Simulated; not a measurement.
# Stack of 1T-MgBr2 under alpha-Ga2Se3 ferroelectric layer, shifted by a third of the diagonal in a perpendicular field, part 2 of 3

What dipole does a perpendicular field induce in the stack of 1T-MgBr2 under alpha-Ga2Se3 ferroelectric layer, shifted by a third of the diagonal, and does the gap follow? A positive field points along +c.

Plane-wave DFT, PBEsol-D3(BJ), built-in PAW.

So far. Step 2 (Relaxation): The lattice constant a goes from 3.860 to 3.739 Å.

## 3. Single point, field 0, start network

A sawtooth potential applies the field, turning back in the middle of the vacuum. With the dipole correction the typed value is the field outside the slab. The induced dipole is small, so the SCF threshold is tight.

The cell differs from the one that the last finished run ended in (c 55.396 → 30.981 Å).

The input, input.yaml:

```yaml
crystal:
  lattice:
    - [3.7389049457, 0.0, 0.0]
    - [-1.8694524729, 3.2379866653, 0.0]
    - [0.0, 0.0, 30.9809373096]
  atoms:
    - { symbol: Br, position: [0.6666666667, 0.3333333333, 0.2905012173] }
    - { symbol: Mg, position: [0.0, 0.0, 0.3397389307] }
    - { symbol: Br, position: [0.3333333333, 0.6666666667, 0.3888677448] }
    - { symbol: Se, position: [0.3333333333, 0.6666666667, 0.506749244] }
    - { symbol: Ga, position: [0.6666666667, 0.3333333333, 0.5437683472] }
    - { symbol: Se, position: [0.6666666667, 0.3333333333, 0.6186569782] }
    - { symbol: Ga, position: [0.0, 0.0, 0.6692252637] }
    - { symbol: Se, position: [0.3333333333, 0.6666666667, 0.7094987827] }
kpoints:
  mp_grid: { grid: [12, 12, 1] }
  band_path:
    path: [[0, 0, 0], [0.5, 0, 0], [0.33333333, 0.33333333, 0], [0, 0, 0]]
    npoints: 16
hamiltonian:
  xc: pbesol
  dispersion: d3bj
scf:
  occupations: { method: fermi_dirac, width: 0.05 }
  convergence: { dr2_threshold: 1.0e-10 }
efield:
  axis: 3
  dipole_correction: true
  ramp_position: 0.97
  ramp_width: 0.06
  amplitude: 0
output:
  dos: { projected: true, e_range: [-6, 5] }
  bader: true
  write_potential: true
  write_density: true
  volumetric_format: npy
  elf: true
```

Launch:

```console
dft run input.yaml --threads 4 --pin off --max-ram 6144MiB --backend cpu --events-out ev --progress --plain --runs-dir out
```

Numbers of over 12 decimals in the logs are rounded to 6 here.

The program printed:

```text
[...]
Crystal: 8 atoms, lattice volume = 375.071 Å³
Basis set: ecut = 420 eV, 7363 PW (Γ)
Bands: 59, of which v1, the nominal top of the filled ones, is band 49 counted from 1 (48 counted from 0)
Symmetry: 6 space group operations
[...]
k-points: 19 of 144 (time reversal used)
[...]
SCF iter   1: F=—  HF=-31152.769787 eV  |F-HF|=—  |Δ(HF+E_count)|=         —  Δρ=2.11e-3  dr2=1.20e-1  ethr=1.77e-3  p=-0.025 e·Å  D=-1.20e-2 V/Å  ΔV_dip=0.37 eV  dr2_dipole=4.63e-2  V_vac-E_F(+/−)=5.37/4.99 eV  ⟨swp⟩=10.4  Hψ=5193  notcnv=0  defer=5
efield: sawtooth ramp at fractional position 0.9700 (set: `efield.ramp_position`, or a place that a band, a saddle search or an elastic batch's reference lends), width 0.0600; the density the first Hamiltonian is built on has a dipole p = -0.025 e·Å; the dipole correction subtracts the counter field D = -1.20e-2 V/Å, which shifts the + side's vacuum level by +0.37 eV against the − side's; the planar-averaged density in the ramp window peaks in size at 1.3e-5 e/Å³
[...]
SCF iter   2: F=—  HF=-31152.779073 eV  |F-HF|=—  |Δ(HF+E_count)|=   9.29e-3  Δρ=2.38e-3  dr2=2.72e-1  ethr=1.23e-4  p=-0.126 e·Å  D=-6.10e-2 V/Å  ΔV_dip=1.89 eV  dr2_dipole=8.16e-2  V_vac-E_F(+/−)=5.74/3.85 eV  ⟨swp⟩=3.3  Hψ=1913  notcnv=0  defer=67
[...]
SCF iter  13: F=-31152.749894 eV  HF=-31152.749894 eV  |F-HF|=3.27e-11  |Δ(HF+E_count)|=  7.28e-12  Δρ=7.76e-8  dr2=8.05e-11  ethr=1.00e-12  p=-0.084 e·Å  D=-4.07e-2 V/Å  ΔV_dip=1.26 eV  dr2_dipole=8.77e-12  V_vac-E_F(+/−)=5.42/4.16 eV  ⟨swp⟩=2.0  Hψ=2482  notcnv=0
SCF 1 converged in 13 iterations: F = -31152.749894 eV  dr2 = 8.05e-11
[...]
NSCF: frozen V_eff on 49 k-points
efield: sawtooth ramp at fractional position 0.9700 (kept from the solve that this one continues, or follows in the run), width 0.0600; the density the first Hamiltonian is built on has a dipole p = -0.084 e·Å; the dipole correction subtracts the counter field D = -4.07e-2 V/Å, which shifts the + side's vacuum level by +1.26 eV against the − side's; the planar-averaged density in the ramp window peaks in size at 1.2e-5 e/Å³
[...]
SCF converged after 13 iterations
Free energy (F): -31152.749894 eV
[...]
Internal energy: -31152.749892 eV  (E = F + TS)
E sigma→0 (E₀):  -31152.749893 eV
Entropy (-TS):   -0.000002 eV (-0.000 meV/atom)
Fermi energy:    1.464059 eV
Dipole field:    D = -0.040657 V/Å  (p = -0.084274 e·Å, saw-weighted, corrected)
Work function:   Φ+ = 5.4221 eV   Φ− = 4.1625 eV
Levels:          The Fermi level and band energies are counted from a zero that moves with the ramp; work functions are not
[...]
--- Band table (eV; the first three rows and the last of 19) ---
  k-point 0: bands = [... 45 lower, 0.5354, 0.5354, 0.6782, 0.6782, 1.9855, 3.0613, 3.4262, 4.4180, ... 6 higher]
  k-point 1: bands = [... 45 lower, -0.1402, 0.2056, 0.4297, 0.8478, 2.4580, 3.4842, 3.7155, 4.7328, ... 6 higher]
  k-point 2: bands = [... 45 lower, -0.5006, -0.2555, -0.1185, 0.8927, 2.9542, 3.6910, 4.2731, 4.6508, ... 6 higher]
  k-point 18: bands = [... 45 lower, -2.1788, -1.6249, -1.2718, 0.2818, 2.7434, 3.3673, 4.6379, 5.0893, ... 6 higher]
--- Bader charges: 8 sites ---
  site symbol  charge [e]  shift [e]
     0     Br     -0.8325     0.0005
     1     Mg      1.6646     0.0010
     2     Br     -0.8356     0.0005
     3     Se     -0.6387     0.0009
     4     Ga      0.9250     0.0017
     5     Se     -0.6960     0.0004
     6     Ga      1.0100     0.0002
     7     Se     -0.5968     0.0003
  estimated error of the sums over rays = 4.3e-4 e
```

It took 28 s on 4 threads of AMD EPYC 9R14 (Zen 4), shared host; peak memory 1.3 GiB; 1.8 min of CPU time.

Numbers from this step:

- dipole along the normal: -0.08427 e·Å
- gap along the path: 1.090 eV
- smallest direct gap along the path: 1.307 eV
- step between the vacuum levels: 1.260 eV
- ionisation energy, upper face: 5.991 eV
- electron affinity, upper face: 4.901 eV
- ionisation energy, lower face: 4.731 eV
- gap, the smaller of path and mesh: 1.090 eV

Running mean over a fixed 2.7 Å (it still follows the layers) of the planar mean; the ramp of the sawtooth is left out. Electron's electrostatic potential energy less the Fermi level against z:

```csv
z (Å),electron's electrostatic potential energy less the Fermi level (eV)
4,4.16
5,4.16
6,4.14
7,3.46
8,-1.23
9,-4.86
10,-7.21
11,-7.18
12,-5.12
13,-1.58
14,1.71
15,-1.13
16,-4.50
17,-3.69
18,-1.97
19,-1.68
20,-3.74
21,-4.21
22,-2.22
23,1.64
24,4.64
25,5.38
26,5.42
27,5.42
```

The density of states has structure finer than the step of the table below, so its rows give means over 0.25 eV, whole bins alone (the curve runs from -6 to 2.52 eV). Peaks (eV: height): -4.980: 10.7, -4.730: 14.4, -4.370: 9.82, -4.100: 8.46, -3.850: 14.2, -1.780: 7.92, -1.230: 9.04.

Density of states against energy, zero at the Fermi level of the run, which the smearing sets inside the gap; means over each step:

```csv
energy (eV),density of states (states/eV a cell)
-5.75,2.77
-5.50,1.73
-5.25,2.34
-5.00,7.12
-4.75,7.59
-4.50,5.32
-4.25,6.76
-4.00,7.30
-3.75,10.2
-3.50,7.33
-3.25,5.22
-3.00,5.10
-2.75,3.68
-2.50,2.98
-2.25,2.59
-2.00,2.71
-1.75,4.11
-1.50,1.48
-1.25,4.42
-1.00,2.90
-0.75,1.85
-0.50,0.156
-0.25,0
0.00,0
0.25,0
0.50,0.115
0.75,0.993
1.00,1.58
1.25,3.15
1.50,3.63
1.75,2.53
2.00,2.13
2.25,3.10
```

Projected DOS per atom over height of the atomic layer and energy from the Fermi level. Layers: Br Mg Br Se Ga Se Ga Se from below.

Ten even steps from '_' (0.00 states/eV) to '@' (3.45 states/eV), each cell a mean:
```
________..__..__
______......____
______..::......
______..::__....
________________
________________
________________
________________
__________::__::
__________==__==
__________..__--
______..__::__++
______..__::__::
______--__::..::
..__..==__....::
**__**--....__..
@@__%%::....__..
++__++::..::....
==__==::....____
::__--::..--....
..__..__________
--__--__________
```
Columns: height of the atomic layer (Å) from 9 to 22.0 (not evenly spaced); rows upwards: energy from the Fermi level (eV) from -5.96 to 2.5.

The electronic bands at the labelled points (eV, zero at the Fermi level of the run, which the smearing sets inside the gap):

```csv
point,band 46,band 47,band 48,band 49,band 50,band 51,band 52,band 53
Γ,-0.93,-0.93,-0.79,-0.79,0.52,1.60,1.96,2.95
halfway,-2.41,-2.16,-1.73,-0.65,1.26,1.92,2.82,3.21
M,-2.99,-2.82,-1.74,-0.90,0.55,0.91,1.99,2.44
halfway,-3.29,-3.08,-2.16,-1.23,1.26,1.60,2.87,3.12
K,-3.64,-3.09,-2.74,-1.18,1.28,1.90,3.17,3.63
halfway,-3.14,-1.97,-1.59,-1.32,1.75,2.43,3.25,3.56
Γ,-0.93,-0.93,-0.79,-0.79,0.52,1.60,1.96,2.95
```

Valence density in the ca plane at fractional y = 0.333, with atoms of Br and Ga and Se within 0.2 Å of it. It is the smooth field of the valence electrons, not physical close to the nuclei.

Ten steps, logarithmic in the rise over the least value, from '0' (0 e/Å³) to '9' (27 e/Å³), each cell a mean:
```
00000000000000000012221100000000000000111111
00000000000000000123333100000000000000012453
00000000000000000133223210000000000000014896
00000000000000000133123210000000000000014896
00000000000000000123333100000000000000012563
00000000000000000012222100000000000000111221
00000000000000000001111000011110000001111110
00000000000000000000000000112210000001111100
00000000000000000000000000112210000001111100
00000000000000000000111000111110000001111110
```
Columns run along c (16.0 Å, from fractional 0.06 to 0.57 of the cell), rows up along a (3.7 Å). Atoms in or near the plane, at fractional coordinates: Br at (0.29, 0.67), Ga at (0.54, 0.67).

Electrostatic potential energy in the ca plane at fractional y = 0.333, with atoms of Br and Ga and Se within 0.2 Å of it. With pseudopotentials it is smooth inside the atoms' cores, unlike the true potential.

Ten even steps from '0' (-32 eV) to '9' (6 eV), each cell a mean:
```
86568888899999999999887657888656888899999999
50005889999999999999874223674343589999999999
10001799999999999999852222563565379999999999
10001799999999999999852222463565379999999999
40004889999999999999873223674343489999999999
85457888899999999999886556887555788999999999
98888888888899999998888888999888888888889999
99998777887889999998778899999999887777789999
99998777777789999998778899999999887777789999
99888878888899999998888888999998888888889999
```
Columns run along c (16.0 Å, from fractional 0.27 to 0.78 of the cell; values clipped at the 3rd and 97th percentile), rows up along a (3.7 Å). Atoms in or near the plane, at fractional coordinates: Br at (0.29, 0.67), Ga at (0.54, 0.67), Se at (0.62, 0.67).

ELF in the ca plane at fractional y = 0.333, with atoms of Br and Ga and Se within 0.2 Å of it. It is the smooth field of the valence electrons, not physical close to the nuclei.

Ten even steps from '0' (0.00) to '9' (0.89), each cell a mean:
```
99998621245542000134554322357898732234443210
98689831011110000001232112478878851111110000
93038841000000000000121001477435861000000000
93028841000000000000121001477425861000000000
97579831011110000001232112478778851011110000
99998621244432000123453322357898732234433210
57776212578775100356666432224676422466765421
11221002699986200477776531001122223478887642
01111002699986200477776531000112223478887642
56665202588875200366776532124565322467776421
```
Columns run along c (16.0 Å, from fractional 0.27 to 0.78 of the cell), rows up along a (3.7 Å). Atoms in or near the plane, at fractional coordinates: Br at (0.29, 0.67), Ga at (0.54, 0.67), Se at (0.62, 0.67).

The gap is 1.09 eV, with the valence edge 5.99 eV and the conduction edge 4.90 eV under the upper vacuum level.

## 4. Atoms held, field 0.05 V/Å

input.yaml, as its differences from that of step 3:

```diff
@@ -30,6 +30,4 @@
   ramp_width: 0.06
-  amplitude: 0
+  amplitude: 0.05
 output:
-  dos: { projected: true, e_range: [-6, 5] }
-  bader: true
   write_potential: true
@@ -37,2 +35 @@
   volumetric_format: npy
-  elf: true
```

The program printed:

```text
[...]
Crystal: 8 atoms, lattice volume = 375.071 Å³
Basis set: ecut = 420 eV, 7363 PW (Γ)
Bands: 59, of which v1, the nominal top of the filled ones, is band 49 counted from 1 (48 counted from 0)
Symmetry: 6 space group operations
[...]
k-points: 19 of 144 (time reversal used)
[...]
k-point 0: bands = [... 45 lower, 0.5876, 0.5876, 0.7312, 0.7312, 2.0225, 3.1150, 3.3708, 4.3665, ... 6 higher]
  k-point 1: bands = [... 45 lower, -0.0854, 0.2582, 0.4820, 0.9003, 2.4948, 3.5352, 3.6614, 4.6820, ... 6 higher]
  k-point 2: bands = [... 45 lower, -0.4539, -0.2029, -0.0635, 0.9450, 2.9944, 3.7362, 4.2298, 4.6771, ... 6 higher]
  k-point 18: bands = [... 45 lower, -2.1270, -1.5970, -1.2202, 0.3366, 2.7904, 3.4079, 4.6114, 5.1074, ... 6 higher]
[key lines of the parts left out:]
SCF converged after 16 iterations
Free energy (F): -31152.746740 eV
Fermi energy:    1.512668 eV
Dipole field:    D = -0.020206 V/Å  (p = -0.041883 e·Å, saw-weighted, corrected)
```

Run time: 17 s. Hardware: 4 threads; peak memory 1.2 GiB.

The dipole is -0.0419 e·Å, 0.0424 e·Å from its value without field, and the gap 1.075 eV.

## 5. Atoms held, field -0.05 V/Å

input.yaml, as its differences from that of step 4:

```diff
@@ -30,3 +30,3 @@
   ramp_width: 0.06
-  amplitude: 0.05
+  amplitude: -0.05
 output:
```

The program printed:

```text
[...]
Crystal: 8 atoms, lattice volume = 375.071 Å³
Basis set: ecut = 420 eV, 7363 PW (Γ)
Bands: 59, of which v1, the nominal top of the filled ones, is band 49 counted from 1 (48 counted from 0)
Symmetry: 6 space group operations
[...]
k-points: 19 of 144 (time reversal used)
[...]
k-point 0: bands = [... 45 lower, 0.4828, 0.4828, 0.6254, 0.6254, 1.9479, 3.0074, 3.4804, 4.4666, ... 6 higher]
  k-point 1: bands = [... 45 lower, -0.1953, 0.1528, 0.3774, 0.7953, 2.4204, 3.4321, 3.7691, 4.7787, ... 6 higher]
  k-point 2: bands = [... 45 lower, -0.5471, -0.3083, -0.1737, 0.8403, 2.9136, 3.6445, 4.3081, 4.6307, ... 6 higher]
  k-point 18: bands = [... 45 lower, -2.2308, -1.6513, -1.3235, 0.2269, 2.6961, 3.3264, 4.6559, 5.0792, ... 6 higher]
[key lines of the parts left out:]
SCF converged after 15 iterations
Free energy (F): -31152.755168 eV
Fermi energy:    1.414880 eV
Dipole field:    D = -0.061114 V/Å  (p = -0.126676 e·Å, saw-weighted, corrected)
```

Wall time 17 s (4 threads); peak memory 1.2 GiB.

The dipole is -0.127 e·Å, -0.0424 e·Å from its value without field, and the gap 1.105 eV.

## 6. Single point, field 0.1 V/Å

input.yaml, as its differences from that of step 5:

```diff
@@ -28,5 +28,5 @@
   dipole_correction: true
-  ramp_position: 0.97
-  ramp_width: 0.06
-  amplitude: -0.05
+  ramp_position: 0.9645
+  ramp_width: 0.071
+  amplitude: 0.1
 output:
```

The program printed:

```text
[...]
Crystal: 8 atoms, lattice volume = 375.071 Å³
Basis set: ecut = 420 eV, 7363 PW (Γ)
Bands: 59, of which v1, the nominal top of the filled ones, is band 49 counted from 1 (48 counted from 0)
Symmetry: 6 space group operations
[...]
k-points: 19 of 144 (time reversal used)
[...]
k-point 0: bands = [... 45 lower, 0.6393, 0.6393, 0.7840, 0.7840, 2.0588, 3.1684, 3.3141, 4.3147, ... 6 higher]
  k-point 1: bands = [... 45 lower, -0.0308, 0.3105, 0.5341, 0.9525, 2.5309, 3.5751, 3.6168, 4.6292, ... 6 higher]
  k-point 2: bands = [... 45 lower, -0.4073, -0.1506, -0.0087, 0.9970, 3.0340, 3.7796, 4.1814, 4.7061, ... 6 higher]
  k-point 18: bands = [... 45 lower, -2.0753, -1.5678, -1.1689, 0.3913, 2.8371, 3.4483, 4.5784, 5.1315, ... 6 higher]
[key lines of the parts left out:]
SCF converged after 16 iterations
Free energy (F): -31152.745706 eV
Fermi energy:    1.560640 eV
Dipole field:    D = 0.000251 V/Å  (p = 0.000521 e·Å, saw-weighted, corrected)
```

The job ended after 17 s (4 threads; peak memory 1.2 GiB; 67 s of CPU time).

The dipole is 5.2e-4 e·Å, 0.0848 e·Å from its value without field, and the gap 1.059 eV.

## 7. Single point, field 0.2 V/Å

input.yaml, as its differences from that of step 6:

```diff
@@ -30,3 +30,3 @@
   ramp_width: 0.071
-  amplitude: 0.1
+  amplitude: 0.2
 output:
```

The program printed:

```text
[...]
Crystal: 8 atoms, lattice volume = 375.071 Å³
Basis set: ecut = 420 eV, 7363 PW (Γ)
Bands: 59, of which v1, the nominal top of the filled ones, is band 49 counted from 1 (48 counted from 0)
Symmetry: 6 space group operations
[...]
k-points: 19 of 144 (time reversal used)
[...]
k-point 0: bands = [... 45 lower, 0.7415, 0.7415, 0.8897, 0.8897, 2.1292, 3.1966, 3.2749, 4.2092, ... 6 higher]
  k-point 1: bands = [... 45 lower, 0.0777, 0.4143, 0.6377, 1.0565, 2.5999, 3.4796, 3.6968, 4.5085, ... 6 higher]
  k-point 2: bands = [... 45 lower, -0.3139, -0.0467, 0.1003, 1.1005, 3.1111, 3.8507, 4.0821, 4.7504, ... 6 higher]
  k-point 18: bands = [... 45 lower, -1.9728, -1.5067, -1.0667, 0.4999, 2.9295, 3.5283, 4.4995, 5.1913, ... 6 higher]
[key lines of the parts left out:]
SCF converged after 16 iterations
Free energy (F): -31152.750000 eV
Fermi energy:    1.654386 eV
Dipole field:    D = 0.041183 V/Å  (p = 0.085364 e·Å, saw-weighted, corrected)
```

Wall time 18 s (4 threads); peak memory 1.2 GiB; 68 s of CPU time.

The dipole is 0.0854 e·Å, 0.170 e·Å from its value without field, and the gap 1.026 eV.

## 8. Single point, field 0.3 V/Å

input.yaml, as its differences from that of step 7:

```diff
@@ -28,6 +28,8 @@
   dipole_correction: true
-  ramp_position: 0.9645
-  ramp_width: 0.071
-  amplitude: 0.2
+  ramp_position: 0.9622
+  ramp_width: 0.0756
+  amplitude: 0.3
 output:
+  dos: { projected: true, e_range: [-6, 5] }
+  bader: true
   write_potential: true
@@ -35 +37,2 @@
   volumetric_format: npy
+  elf: true
```

The program printed:

```text
[...]
Crystal: 8 atoms, lattice volume = 375.071 Å³
Basis set: ecut = 420 eV, 7363 PW (Γ)
Bands: 59, of which v1, the nominal top of the filled ones, is band 49 counted from 1 (48 counted from 0)
Symmetry: 6 space group operations
[...]
k-points: 19 of 144 (time reversal used)
[...]
--- Bader charges: 8 sites ---
  site symbol  charge [e]  shift [e]
     0     Br     -0.8401     0.0005
     1     Mg      1.6645     0.0010
     2     Br     -0.8314     0.0005
     3     Se     -0.6526     0.0009
     4     Ga      0.9237     0.0017
     5     Se     -0.6930     0.0003
     6     Ga      1.0069     0.0002
     7     Se     -0.5780     0.0003
  estimated error of the sums over rays = 4.9e-4 e
[key lines of the parts left out:]
SCF converged after 16 iterations
Free energy (F): -31152.762782 eV
Fermi energy:    1.744540 eV
Dipole field:    D = 0.082147 V/Å  (p = 0.170271 e·Å, saw-weighted, corrected)
```

It took 30 s on 4 threads; peak memory 1.3 GiB; 2 min of CPU time.

The dipole is 0.170 e·Å, 0.255 e·Å from its value without field, and the gap 0.989 eV.

(Part 2 of 3 ends here.)

[Logs are printed without paths, hosts, clocks, repeated set-up lines and the standing remarks that a program may print on its own settings, such as how far it seeks lower states.]

[Hosts, paths, dates, database ids (printed as entryN), source tags and the programs' standing remarks are cut or masked in the printed files.]

[Maps of the electrostatic potential energy from the program leave out the sawtooth potential of an applied field or a dipole correction, so their vacuum need not be flat; planar profiles and work functions include it.]
